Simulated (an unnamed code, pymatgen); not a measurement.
# Powder indexing, worked

Radiation: Co Kα1 X-rays, λ = 1.78896 Å. One phase. It contains Ba, Ni and Ti. Its calculated density is 4.88 g/cm³.

Calculated pattern (pymatgen): kinematic powder X-ray diffraction, neutral independent atoms without anomalous dispersion, Lorentz-polarisation factor of an unpolarised beam without monochromator, no thermal factor. Listed are lines of intensity 2 or more between 0° and 80°.

| 2θ (°) | I |
| --- | --- |
| 24.781 | 29.8 |
| 32.883 | 15.8 |
| 35.693 | 100.0 |
| 36.053 | 14.5 |
| 37.637 | 75.3 |
| 47.191 | 51.2 |
| 51.638 | 10.0 |
| 54.022 | 8.1 |
| 60.547 | 42.2 |
| 60.789 | 13.0 |
| 65.867 | 34.8 |
| 68.955 | 16.1 |
| 72.531 | 7.6 |
| 75.604 | 2.5 |
| 76.473 | 3.4 |
| 78.528 | 2.7 |

**Task.** Index the lines, give the cell and say what the absences tell of the space group.

The lines index on tetragonal axes, where 1/d² = (h² + k²)/a² + l²/c². Least squares over the listed lines gives 1/a² = 0.050064 and 1/c² = 0.007481 Å⁻².

| 2θ (°) | 1/d² obs | hkl | 1/d² calc |
| --- | --- | --- | --- |
| 24.781 | 0.05755 | 101 | 0.05754 |
| 32.883 | 0.10013 | 110 | 0.10013 |
| 35.693 | 0.11739 | 103 | 0.11739 |
| 36.053 | 0.11969 | 004 | 0.11969 |
| 37.637 | 0.13005 | 112 | 0.13005 |
| 47.191 | 0.20025 | 200 | 0.20025 |
| 51.638 | 0.23708 | 105 | 0.23708 |
| 54.022 | 0.25780 | 211 | 0.25780 |
| 60.547 | 0.31764 | 213 | 0.31764 |
| 60.789 | 0.31995 | 204 | 0.31994 |
| 65.867 | 0.36942 | 116 | 0.36943 |
| 68.955 | 0.40051 | 220 | 0.40051 |
| 72.531 | 0.43733 | 215 | 0.43733 |
| 75.604 | 0.46956 | 206 | 0.46955 |
| 76.473 | 0.47875 | 008 | 0.47875 |
| 78.528 | 0.50064 | 310 | 0.50064 |

Cell: a = 4.4693 Å, c = 11.5620 Å; volume 230.9 Å³.

All indices obey h+k+l=2n, so the lattice is body-centred (I). The space group sets no further condition on zones or rows. Absences alone leave I4, I-4, I4/m, I422, I4mm, I-4m2, I-42m and I4/mmm; intensities must choose among them. The listed lines don't settle it: they also obey conditions that the true group lacks (for one, 00l: l=4n), since the lines that break them are weak, overlapped or out of range. Groups such as I4_1 and I4_122, each with conditions of its own, can't be excluded from this list.

The cell's mass is ρV/1.6605 = 679 u, which 2 × BaTi3Ni (339.62 u each) matches.

The pattern was computed from this structure, BaTi3Ni, I-4m2 (no. 119):

| site | atom | x | y | z |
| --- | --- | --- | --- | --- |
| 2a | Ba | 0 | 0 | 0 |
| 2d | Ni | 1/2 | 0 | 1/4 |
| 2c | Ti | 0 | 1/2 | 1/4 |
| 4e | Ti | 0 | 0 | 0.3456 |

A made-up structure: cell and coordinates come from a PBE relaxation of a made-up starting structure.

Measured cost of the runs behind these results (BaTi3Ni), all on 4 threads of Arm Neoverse V2, shared host:

| program | run | level | atoms | k-mesh | cutoff | wall time |
| --- | --- | --- | --- | --- | --- | --- |
| pymatgen | X-ray powder pattern | – | – | – | – | 1.2 s |
| unnamed code | cell relaxation | PBE, spin-polarised | 5 | 8×8×8 | 420 eV | 2.9 min |

[A formula made up here can match a known compound.]
